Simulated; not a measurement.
**Stack of 1T-SbSeBr under In2Se2, shifted by a third of the diagonal in a perpendicular field**

What dipole does a perpendicular field induce in the stack of 1T-SbSeBr under In2Se2, shifted by a third of the diagonal, and does the gap follow? A positive field points along +c.

Main program and level: unnamed code; plane-wave DFT, PBE-D3(BJ), built-in PAW, in the first sound run; inputs show where later runs differ.

Most raw output is cut from this account.

### 1. The structure

The cell holds 7 atoms: 1 Br, 1 Sb, 3 Se and 2 In. Cell: a = 4.127 Å, b = 4.127 Å, c = 53.250 Å, α = 90.0°, β = 90.0°, γ = 120.0°. Regions: layer 1: 1T-SbSeBr, 3 atoms (1 Br, 1 Sb and 1 Se); layer 2: In2Se2, 4 atoms (2 Se and 2 In). Vacuum lies along c.

Coordinates:

```cif
data_structure
_symmetry_space_group_name_H-M 'P 1'
_symmetry_Int_Tables_number 1
_cell_length_a 4.1270
_cell_length_b 4.1270
_cell_length_c 53.2498
_cell_angle_alpha 90.000
_cell_angle_beta 90.000
_cell_angle_gamma 120.000
_cell_volume 785.45
loop_
_atom_site_label
_atom_site_type_symbol
_atom_site_fract_x
_atom_site_fract_y
_atom_site_fract_z
_atom_site_occupancy
Br1 Br 0.66667 0.33333 0.39531 1
Sb2 Sb 0.00000 0.00000 0.42373 1
Se3 Se 0.33333 0.66667 0.44990 1
Se4 Se 0.66667 0.33333 0.50811 1
In5 In 0.33333 0.66667 0.52974 1
In6 In 0.33333 0.66667 0.58307 1
Se7 Se 0.66667 0.33333 0.60469 1
```

### 2. Relaxing the slab

The starting cell is a guess, so the in-plane lattice and the atoms are relaxed first, with the slab cut off from its images along the normal.

input.yaml reads:

```yaml
crystal:
  lattice:
    - [4.127, 0.0, 0.0]
    - [-2.0635, 3.5740868414, 0.0]
    - [0.0, 0.0, 53.2498100985]
  atoms:
    - { symbol: Br, position: [0.6666666667, 0.3333333333, 0.3953065741] }
    - { symbol: Sb, position: [0.0, 0.0, 0.4237265695] }
    - { symbol: Se, position: [0.3333333333, 0.6666666667, 0.449896452] }
    - { symbol: Se, position: [0.6666666667, 0.3333333333, 0.5081126221] }
    - { symbol: In, position: [0.3333333333, 0.6666666667, 0.5297362622] }
    - { symbol: In, position: [0.3333333333, 0.6666666667, 0.5830697858] }
    - { symbol: Se, position: [0.6666666667, 0.3333333333, 0.6046934259] }
  periodic: [true, true, false]
kpoints:
  mp_grid: { grid: [12, 12, 1] }
hamiltonian:
  xc: pbe
  dispersion: d3bj
scf:
  occupations: { method: fermi_dirac, width: 0.05 }
  convergence: { dr2_threshold: 1.0e-09 }
relax:
  f_tol: 0.004
  max_steps: 90
  cell: {}
output:
  write_potential: true
  write_density: true
  volumetric_format: npy
```

Run with:

```sh
$ dft run input.yaml --threads 4 --pin off --max-ram 12288MiB --backend cpu --events-out ev --progress --plain --runs-dir out
```

Wall time 2.6 min (4 threads of AMD EPYC 7R13 (Zen 3), shared host); peak memory 1.8 GiB; 10 min of CPU time.

The steps of the relaxation:

```tsv
step	energy less that of the first step (eV)	largest force component (eV/Å)	volume (Å³)
1	0.0000	1.6462	785.45
2	-0.3336	0.5200	785.34
3	-0.3958	0.2189	761.66
4	-0.4188	0.0688	753.01
5	-0.4211	0.0211	747.84
6	-0.4212	0.0053	747.20
7	-0.4212	0.0013	747.39
8*	-0.4196	0.0015	747.39
```

Relaxation steps marked * repeat the geometry before them on a plane-wave basis chosen anew for their cell, so energy and pressure can jump there.

Forces are held to the 6 operations that the run works with; a distortion that breaks them can't arise in this run.

```tsv
cell as run	before	after	change
a (Å)	4.127	4.026	-2.5 %
b (Å)	4.127	4.026	-2.5 %
```

The atoms that moved most (Å, along periodic axes as changes of fractional coordinates times the final cell, across vacuum about the mean position):

```tsv
atom	dx	dy	dz	length
Br1	0.000	0.000	-0.379	0.379
Se7	0.000	0.000	0.176	0.176
Se3	0.000	0.000	0.154	0.154
In5	0.000	0.000	0.078	0.078
Se4	0.000	0.000	-0.064	0.064
In6	0.000	0.000	0.033	0.033
```

The lattice constant a goes from 4.127 to 4.026 Å.

### 3. Atoms held, field 0, start network

A sawtooth potential applies the field, turning back in the middle of the vacuum. With the dipole correction the typed value is the field outside the slab. The induced dipole is small, so the SCF threshold is tight.

The cell differs from the one that the last finished run ended in (c 53.250 → 29.704 Å).

input.yaml reads:

```yaml
crystal:
  lattice:
    - [4.0257703748, 0.0, 0.0]
    - [-2.0128851874, 3.4864194144, 0.0]
    - [0.0, 0.0, 29.7043461062]
  atoms:
    - { symbol: Br, position: [0.6666666667, 0.3333333333, 0.302985966] }
    - { symbol: Sb, position: [0.0, 0.0, 0.3667627285] }
    - { symbol: Se, position: [0.3333333333, 0.6666666667, 0.4187691367] }
    - { symbol: Se, position: [0.6666666667, 0.3333333333, 0.5157975953] }
    - { symbol: In, position: [0.3333333333, 0.6666666667, 0.5593601441] }
    - { symbol: In, position: [0.3333333333, 0.6666666667, 0.6534258111] }
    - { symbol: Se, position: [0.6666666667, 0.3333333333, 0.697014034] }
kpoints:
  mp_grid: { grid: [12, 12, 1] }
  band_path:
    path: [[0, 0, 0], [0.5, 0, 0], [0.33333333, 0.33333333, 0], [0, 0, 0]]
    npoints: 16
hamiltonian:
  xc: pbe
  dispersion: d3bj
scf:
  occupations: { method: fermi_dirac, width: 0.02585 }
  convergence: { dr2_threshold: 1.0e-10 }
efield:
  axis: 3
  dipole_correction: true
  ramp_position: 0.97
  ramp_width: 0.06
  amplitude: 0
output:
  dos: { projected: true, e_range: [-6, 5] }
  bader: true
  write_potential: true
  write_density: true
  volumetric_format: npy
  elf: true
```

The job ended after 35 s (4 threads; peak memory 1.4 GiB).

This step gave:

- gap on the k-mesh: 1.030 eV
- dipole along the normal: 0.03571 e·Å
- gap along the path: 1.025 eV
- smallest direct gap along the path: 1.106 eV
- step between the vacuum levels: -0.4604 eV
- ionisation energy, upper face: 5.520 eV
- electron affinity, upper face: 4.495 eV
- ionisation energy, lower face: 5.980 eV
- gap, the smaller of path and mesh: 1.025 eV

Running mean over a fixed 2.5 Å (it still follows the layers) of the planar mean; the ramp of the sawtooth is left out. Table of electron's electrostatic potential energy less the Fermi level by z:

```tsv
z (Å)	electron's electrostatic potential energy less the Fermi level (eV)
4	5.44
5	5.44
6	5.42
7	4.97
8	0.938
9	-2.25
10	-4.78
11	-4.43
12	-3.68
13	-0.0491
14	1.07
15	-1.48
16	-5.02
17	-3.60
18	-1.91
19	-3.51
20	-5.00
21	-1.46
22	2.59
23	4.74
24	4.97
25	4.98
26	4.98
```

The density of states has structure finer than the step of the table below, so its rows give means over 0.25 eV, whole bins alone (the curve runs from -6 to 2.46 eV). Peaks (eV: height): -3.490: 12.1, -2.690: 12.4, -2.500: 15.8, -2.220: 17.1, -1.950: 8.71, -1.180: 9.60, 1.800: 13.2.

The density of states by energy, zero at the Fermi level of the run, which the smearing sets inside the gap; means over each step:

energy (eV), density of states (states/eV a cell) and a bar:
```
    -5.75        2.1 #######
    -5.50        1.8 ######
    -5.25        2.3 #######
    -5.00        3.6 ###########
    -4.75        2.2 #######
    -4.50        3.0 #########
    -4.25        3.3 ##########
    -4.00        4.7 ###############
    -3.75        5.1 ################
    -3.50        6.4 ####################
    -3.25        4.2 #############
    -3.00        6.3 ####################
    -2.75        8.5 ##########################
    -2.50        9.4 #############################
    -2.25        9.6 ##############################
    -2.00        7.1 ######################
    -1.75        4.6 ##############
    -1.50        3.0 #########
    -1.25        4.4 ##############
    -1.00        3.2 ##########
    -0.75        1.4 ####
    -0.50        0.7 ##
    -0.25        0.0 
     0.00        0.0 
     0.25        0.0 
     0.50        0.0 
     0.75        0.2 #
     1.00        0.5 ##
     1.25        3.0 #########
     1.50        5.1 ################
     1.75        8.4 ##########################
     2.00        5.5 #################
     2.25        3.7 ###########
```

Projected DOS per atom over height of the atomic layer and energy from the Fermi level. Layers: Br Sb Se Se In In Se from below.

Values in states/eV, 22 rows by 7 columns, each cell a mean:
```
0.38 1.91 0.89 0.18 0.39 0.44 0.19
0.34 1.79 0.72 0.75 1.14 1.26 0.82
0.29 1.22 0.40 0.71 1.09 0.92 0.66
0.10 0.47 0.13 0.12 0.16 0.16 0.13
0.02 0.10 0.02 0.01 0.01 0.01 0.01
0.00 0.00 0.00 0.00 0.00 0.00 0.00
0.00 0.00 0.00 0.00 0.00 0.00 0.00
0.06 0.07 0.15 0.07 0.02 0.02 0.06
0.42 0.31 0.61 0.19 0.07 0.06 0.15
1.01 0.60 1.11 0.63 0.28 0.23 0.55
0.25 0.15 0.33 0.85 0.38 0.35 1.00
1.37 0.12 1.30 1.48 0.58 0.50 1.43
2.54 0.23 2.00 1.74 0.44 0.44 2.17
1.95 0.27 1.01 1.53 0.42 0.62 1.99
1.21 0.38 0.58 1.15 0.38 0.41 0.98
1.25 0.67 0.66 1.04 0.57 0.56 0.89
1.36 1.00 1.04 0.62 0.32 0.21 0.30
0.78 0.74 0.68 0.35 0.17 0.17 0.27
0.57 0.67 0.59 0.24 0.14 0.14 0.20
0.73 0.98 0.77 0.25 0.19 0.18 0.23
0.09 0.12 0.10 0.37 0.31 0.36 0.41
0.01 0.02 0.03 0.32 0.28 0.36 0.38
```
Columns: height of the atomic layer (Å) from 9 to 20.7 (not evenly spaced); rows upwards: energy from the Fermi level (eV) from -5.96 to 2.41.

Electronic bands along the path, in eV, zero at the Fermi level of the run, which the smearing sets inside the gap:

```tsv
point	band 45	band 46	band 47	band 48	band 49	band 50	band 51	band 52
Γ	-1.50	-1.41	-1.41	-0.62	0.49	0.94	1.66	1.66
halfway	-1.99	-1.88	-1.20	-0.89	1.30	1.74	1.99	2.30
M	-2.38	-2.16	-1.93	-1.57	1.17	1.24	1.59	2.58
halfway	-2.51	-2.29	-1.89	-1.23	1.58	1.68	2.25	2.42
K	-2.57	-2.20	-1.96	-1.19	1.53	1.98	2.15	2.75
halfway	-2.39	-2.04	-1.14	-0.85	1.75	2.00	2.11	2.40
Γ	-1.50	-1.41	-1.41	-0.62	0.49	0.94	1.66	1.66
```

Valence density in the ca plane at fractional y = 0.333, with atoms of Br and Se within 0.2 Å of it. It is the smooth field of the valence electrons, not physical close to the nuclei.

Values in e/Å³, 6 rows by 16 columns, each cell a mean:
```
 0  0  0  0  0  0  0  1  0  0  0  0  0  1  0  0
 0  0  0  0  0  0  1  1  0  0  0  0  1 15  1  0
 0  0  0  0  0  0  1  1  0  0  0  0  1  8  1  0
 0  0  0  0  0  0  0  0  0  0  0  0  0  0  0  0
 0  0  0  0  0  0  0  0  0  0  0  0  0  0  0  0
 0  0  0  0  0  0  0  0  0  0  0  0  0  0  0  0
```
Columns run along c (16.0 Å, from fractional 0.07 to 0.60 of the cell), rows up along a (4.0 Å). Atoms in or near the plane, at fractional coordinates: Br at (0.30, 0.67), Se at (0.52, 0.67).

Electrostatic potential energy in the ca plane at fractional y = 0.333, with atoms of Br and Se within 0.2 Å of it. With pseudopotentials it is smooth inside the atoms' cores, unlike the true potential.

Values in eV, 6 rows by 16 columns, each cell a mean:
```
  6   6   6   6   2 -12   0   2   3   4   4  -8  -6   2   4   3
  6   6   6   6  -7 -28 -10   4   4   5   1 -12 -13   3   4   4
  6   6   6   6  -5 -27  -8   3   4   5   2 -14 -13   3   4   4
  6   6   6   6   4  -4   1   1   2   4   5  -3  -2   2   3   2
  6   6   6   6   6   5   1  -4  -1   2   5   4   0  -2   2  -1
  6   6   6   6   6   4   1  -3   0   2   5   4   0  -1   3   0
```
Columns run along c (16.0 Å, from fractional 0.12 to 0.66 of the cell; values clipped at the 3rd and 97th percentile), rows up along a (4.0 Å). Atoms in or near the plane, at fractional coordinates: Br at (0.30, 0.67), Se at (0.52, 0.67).

ELF in the ca plane at fractional y = 0.333, with atoms of Br and Se within 0.2 Å of it. It is the smooth field of the valence electrons, not physical close to the nuclei.

Values, 6 rows by 16 columns, each cell a mean:
```
0.00 0.00 0.00 0.00 0.02 0.30 0.78 0.79 0.34 0.17 0.27 0.12 0.54 0.75 0.55 0.17
0.00 0.00 0.00 0.00 0.04 0.44 0.71 0.35 0.55 0.05 0.03 0.10 0.78 0.44 0.64 0.14
0.00 0.00 0.00 0.00 0.03 0.42 0.76 0.52 0.50 0.06 0.06 0.09 0.75 0.57 0.64 0.14
0.00 0.00 0.00 0.00 0.01 0.22 0.70 0.72 0.29 0.25 0.39 0.19 0.41 0.70 0.46 0.20
0.00 0.00 0.00 0.00 0.00 0.02 0.11 0.14 0.31 0.45 0.68 0.48 0.06 0.20 0.21 0.31
0.00 0.00 0.00 0.00 0.00 0.05 0.25 0.27 0.29 0.42 0.64 0.42 0.11 0.33 0.24 0.29
```
Columns run along c (16.0 Å, from fractional 0.07 to 0.60 of the cell), rows up along a (4.0 Å). Atoms in or near the plane, at fractional coordinates: Br at (0.30, 0.67), Se at (0.52, 0.67).

The gap is 1.03 eV, with the valence edge 5.52 eV and the conduction edge 4.49 eV under the upper vacuum level. Spin-orbit coupling, left out in this run, matters for the bands of elements this heavy.

### 4. Single point, field 0.1 V/Å

Changes to input.yaml since step 3:

```diff
@@ -27,8 +27,6 @@
   dipole_correction: true
-  ramp_position: 0.97
-  ramp_width: 0.06
-  amplitude: 0
+  ramp_position: 0.963
+  ramp_width: 0.0741
+  amplitude: 0.1
 output:
-  dos: { projected: true, e_range: [-6, 5] }
-  bader: true
   write_potential: true
@@ -36,2 +34 @@
   volumetric_format: npy
-  elf: true
```

Wall time 23 s (4 threads); peak memory 1.2 GiB.

The dipole is 0.134 e·Å, 0.0985 e·Å from its value without field, and the gap 0.995 eV.

### 5. Atoms held, field -0.1 V/Å

Changes to input.yaml since step 4:

```diff
@@ -29,3 +29,3 @@
   ramp_width: 0.0741
-  amplitude: 0.1
+  amplitude: -0.1
 output:
```

It took 23 s on 4 threads; peak memory 1.2 GiB; 89 s of CPU time.

The dipole is -0.0628 e·Å, -0.0985 e·Å from its value without field, and the gap 1.045 eV.

### 6. Atoms held, field 0.5 V/Å

Changes to input.yaml since step 5:

```diff
@@ -27,5 +27,5 @@
   dipole_correction: true
-  ramp_position: 0.963
-  ramp_width: 0.0741
-  amplitude: -0.1
+  ramp_position: 0.908
+  ramp_width: 0.184
+  amplitude: 0.5
 output:
```

The job ended after 24 s (4 threads; peak memory 1.2 GiB; 93 s of CPU time).

The dipole is 0.528 e·Å, 0.493 e·Å from its value without field, and the gap 0.804 eV.

### 7. Atoms held, field -0.3 V/Å

Changes to input.yaml since step 6:

```diff
@@ -27,6 +27,8 @@
   dipole_correction: true
-  ramp_position: 0.908
-  ramp_width: 0.184
-  amplitude: 0.5
+  ramp_position: 0.9606
+  ramp_width: 0.0789
+  amplitude: -0.3
 output:
+  dos: { projected: true, e_range: [-6, 5] }
+  bader: true
   write_potential: true
@@ -34 +36,2 @@
   volumetric_format: npy
+  elf: true
```

Run time: 36 s. Hardware: 4 threads; peak memory 1.4 GiB.

The dipole is -0.260 e·Å, -0.296 e·Å from its value without field, and the gap 1.057 eV.

### 8. Response, atoms held

This step: plane-wave DFT, PBE-D3(BJ), built-in PAW; response to a field along the normal, atoms held.

The dipoles give the slope, and the difference of two potentials shows where the field is screened.

This step gave:

| Quantity | Value |
| --- | --- |
| equivalent conductor thickness p/(ε₀AE) | 12.70 Å |
| distance between the outer atoms | 11.70 Å |

Table of dipole of the cell by applied field:

```tsv
applied field (V/Å)	dipole of the cell (e·Å)
-0.300	-0.260
-0.100	-0.0628
0.000	0.0357
0.100	0.134
0.500	0.528
```

Local field over the applied field, running mean. From the potentials at -0.1 and 0.1 V/Å; running mean over 2.5 Å. Table of local field over applied field by z:

```tsv
z (Å)	local field over applied field
5	0.998
6	0.978
7	0.846
8	0.532
9	0.212
10	0.0670
11	0.0295
12	0.0600
13	0.189
14	0.238
15	0.147
16	0.0598
17	0.0623
18	0.0934
19	0.0646
20	0.0706
21	0.231
22	0.574
23	0.874
24	0.980
25	0.998
```

The induced electron density oscillates, so the rows of the table below give means over windows of 1 Å about each position, cut where the curve ends. Its maxima inside the range that stand out by 2 % of the span (Å: e/Å³ per V/Å): 8.0: 0.00352, 11.1: 6.3e-4, 14.6: 0.00183, 17.5: 7.0e-4, 19.3: 0.00108. Its minima: 10.1: -9.7e-5, 13.2: -0.00167, 16.6: -9.6e-4, 18.4: -7.5e-4, 21.7: -0.00351.

Electrons, planar mean, per unit field. Table of induced electron density by z; means over each step:

z (Å), induced electron density (e/Å³ per V/Å) and a bar from the least value:
```
        5    0.00001 ###############
        6    0.00012 ###############
        7    0.00097 ####################
        8    0.00299 ##############################
        9    0.00109 ####################
       10    0.00003 ###############
       11    0.00038 #################
       12   -0.00048 ############
       13   -0.00137 #######
       14    0.00048 #################
       15    0.00111 ####################
       16   -0.00003 ##############
       17   -0.00030 #############
       18   -0.00002 ##############
       19    0.00030 ################
       20   -0.00003 ##############
       21   -0.00157 ######
       22   -0.00282 
       23   -0.00076 ###########
       24   -0.00011 ##############
       25   -0.00001 ##############
```

The smaller of the gaps on the path and on the k-mesh, counted as 0 under 0.03 eV. The gap by applied field:

```tsv
applied field (V/Å)	gap (eV)
-0.300	1.06
-0.100	1.04
0.000	1.03
0.100	0.995
0.500	0.804
```

By hand: between -0.1 and 0.1 V/Å the dipole changes by 0.1970 e·Å, a slope of 0.9850 e·Å²/V. A perfect conductor of thickness t has p = ε₀AEt, so t = 180.95 × 0.9850 / 14.036 = 12.70 Å (e/ε₀ = 180.95 V·Å, A in Å²).

The induced dipole is that of a conductor 12.70 Å thick.

### 9. Field on, atoms free, field 0.1 V/Å

This step: plane-wave DFT, PBE-D3(BJ), built-in PAW.

Now the atoms may follow the field. A weak field makes forces of meV/Å to tens of meV/Å, so the force tolerance is set well below the usual one.

input.yaml, the sections that differ from step 7:

```yaml
kpoints:
  mp_grid: { grid: [12, 12, 1] }
efield:
  axis: 3
  dipole_correction: true
  ramp_position: 0.963
  ramp_width: 0.0741
  amplitude: 0.1
relax:
  f_tol: 0.001
  max_steps: 60
output:
  write_potential: true
  write_density: true
  volumetric_format: npy
# crystal, hamiltonian, scf: as in step 7
```

It took 39 s on 4 threads; peak memory 1.1 GiB.

No atom moved by 0.005 Å in the relaxation.

Numbers from this step:

- gap on the k-mesh: 0.9999 eV
- dipole along the normal: 0.1359 e·Å

The relaxation took 5 steps and lowered the energy by 8.6e-5 eV; the largest force on the free atoms ends at 7.0e-4 eV/Å.

The dipole is 0.136 e·Å, 0.100 e·Å from its value without field, and the gap on the mesh 1.000 eV.

### 10. Relaxing in the field, field -0.1 V/Å

The opposite sign, again from the field-free geometry; the difference of the two cancels what relaxes without a field.

Changes to input.yaml since step 9:

```diff
@@ -26,3 +26,3 @@
   ramp_width: 0.0741
-  amplitude: 0.1
+  amplitude: -0.1
 relax:
```

Wall time 26 s (4 threads); peak memory 1 GiB; 1.7 min of CPU time.

No atom moved by 0.005 Å in the relaxation.

This step gave:

| Item | Value |
| --- | --- |
| gap on the k-mesh | 1.055 eV |
| dipole along the normal | -0.06444 e·Å |

The relaxation took 3 steps and lowered the energy by 8.5e-5 eV; the largest force on the free atoms ends at 9.1e-4 eV/Å.

The dipole is -0.0644 e·Å, -0.100 e·Å from its value without field, and the gap on the mesh 1.055 eV.

(Part 1 of 2 ends here.)

[Logs are printed without paths, hosts, clocks, repeated set-up lines and the standing remarks that a program may print on its own settings, such as how far it seeks lower states.]

[Hosts, paths, dates, database ids (printed as entryN), source tags and the programs' standing remarks are cut or masked in the printed files.]

[Maps of the electrostatic potential energy from the program leave out the sawtooth potential of an applied field or a dipole correction, so their vacuum need not be flat; planar profiles and work functions include it.]

[The density of states shown here was stored with 400 of the rows of the run's finer table, so its peaks can read low, often by over a quarter, or be missed, and its means over a window can be off by a tenth or more.]
